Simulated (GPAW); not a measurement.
Entries from a set of simulations; values are calculated unless marked as measured.

Ballistic transport through CN in line between two Rh chains, from relaxation to T(E). The cell holds 18 atoms: 16 Rh, 1 C and 1 N. Cell: a = 9.000 Å, b = 9.000 Å, c = 39.187 Å, α = 90.0°, β = 90.0°, γ = 90.0°. Regions: left lead, 8 atoms (8 Rh); channel, 2 atoms (1 C and 1 N); right lead, 8 atoms (8 Rh). Vacuum lies along a and b. The structure is stacked along c, and the current runs across the ab planes. The calculation used GPAW LCAO, PAW setups; Landauer transmission from Green's functions with principal layers (ASE), zero bias (and 2 further levels or steps) in GPAW 26.7.0, with DZP basis, PBE, grid spacing 0.18 Å, smearing width 0.1 eV, energies (-2, 2, 0.025) eV, broadening 0.0001 eV, 1×1×2 SCF mesh, 10 k-points along the leads, period 11.5 Å, temperature 300 K, bias (0.1, 0.2, 0.5, 1, 1.5, 2) V in one of its runs. The conductance is 1.69 G₀. The transmission at the Fermi level, mean of the spins is 1.70. It took 7 runs, 63 min in all on 1 thread of Arm Neoverse V1, shared host (the runs of this entry). In the dzp basis the junction conducts 1.69 G₀ at 300 K, with T = 1.70 a spin at the Fermi level; the sz basis reaches that conductance within 10 %. Relaxation moved atoms by up to 0.13 Å and took the conductance from 2.01 to 1.69 G₀, as a ratio a larger change than the step from dzp to the minimal basis. The leads kept an estimated spacing and the cell its length, so the junction may be under some tension or compression. The geometry comes from the orbital basis, which tends to overbind, and kept the symmetry of the start, so a structure of lower symmetry may lie lower. The run had no spin polarisation, so a magnetic state, which chains and small molecules with open shells often have, wasn't tested. The currents use the zero-bias T(E) throughout, which holds only while the bias is small against the distance to the nearest feature.

[Hosts, paths, dates, database ids (printed as entryN), source tags and the programs' standing remarks are cut or masked in the printed files.]
